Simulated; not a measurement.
Records of electronic-structure calculations.

```json
{"subject": "5-layer 1T-TiS2 (AA) in a perpendicular field", "lattice_ang": [[3.3604, 0.0, -0.0], [-1.6802, 2.9102, -0.0], [0.0, 0.0, 43.0741]], "atoms": [["S", 0.6667, 0.3333, 0.2089], ["Ti", 0.0, 0.0, 0.2423], ["S", 0.3333, 0.6667, 0.2755], ["S", 0.6667, 0.3333, 0.3381], ["Ti", 0.0, 1.0, 0.3713], ["S", 0.3333, 0.6667, 0.4045], ["S", 0.6667, 0.3333, 0.4668], ["Ti", 1.0, 1.0, 0.5], ["S", 0.3333, 0.6667, 0.5332], ["S", 0.6667, 0.3333, 0.5955], ["Ti", 1.0, 0.0, 0.6287], ["S", 0.3333, 0.6667, 0.6619], ["S", 0.6667, 0.3333, 0.7245], ["Ti", 1.0, 1.0, 0.7577], ["S", 0.3333, 0.6667, 0.7911]], "method": "plane-wave DFT, PBE-D3(BJ), built-in PAW (and 1 further level or step)", "program": "unnamed code", "settings_of_one_run": "cutoff 420 eV, 18×18×1 k-mesh, Fermi-Dirac occupations, smearing width 0.02585 eV, 5 layers, stack 5-layer 1T-TiS2 (AA), PAW set soft 2", "cost": "9 runs, 9.8 min in all on 4 threads of AMD EPYC 9R14 (Zen 4), shared host (the runs of this entry)", "notes": "The program’s warnings: xc potential rough in thin density. The main runs have no spin polarisation; a magnetic state could lie lower and would change these results.", "results": {"gap_without_field": "none", "work_function_upper_face": "5.83 eV", "equivalent_conductor_thickness_atoms_held": "26.8 Å"}}
```

[Logs are printed without paths, hosts, clocks, repeated set-up lines and the standing remarks that a program may print on its own settings, such as how far it seeks lower states.]

[Hosts, paths, dates, database ids (printed as entryN), source tags and the programs' standing remarks are cut or masked in the printed files.]

[Maps of the electrostatic potential energy from the program leave out the sawtooth potential of an applied field or a dipole correction, so their vacuum need not be flat; planar profiles and work functions include it.]
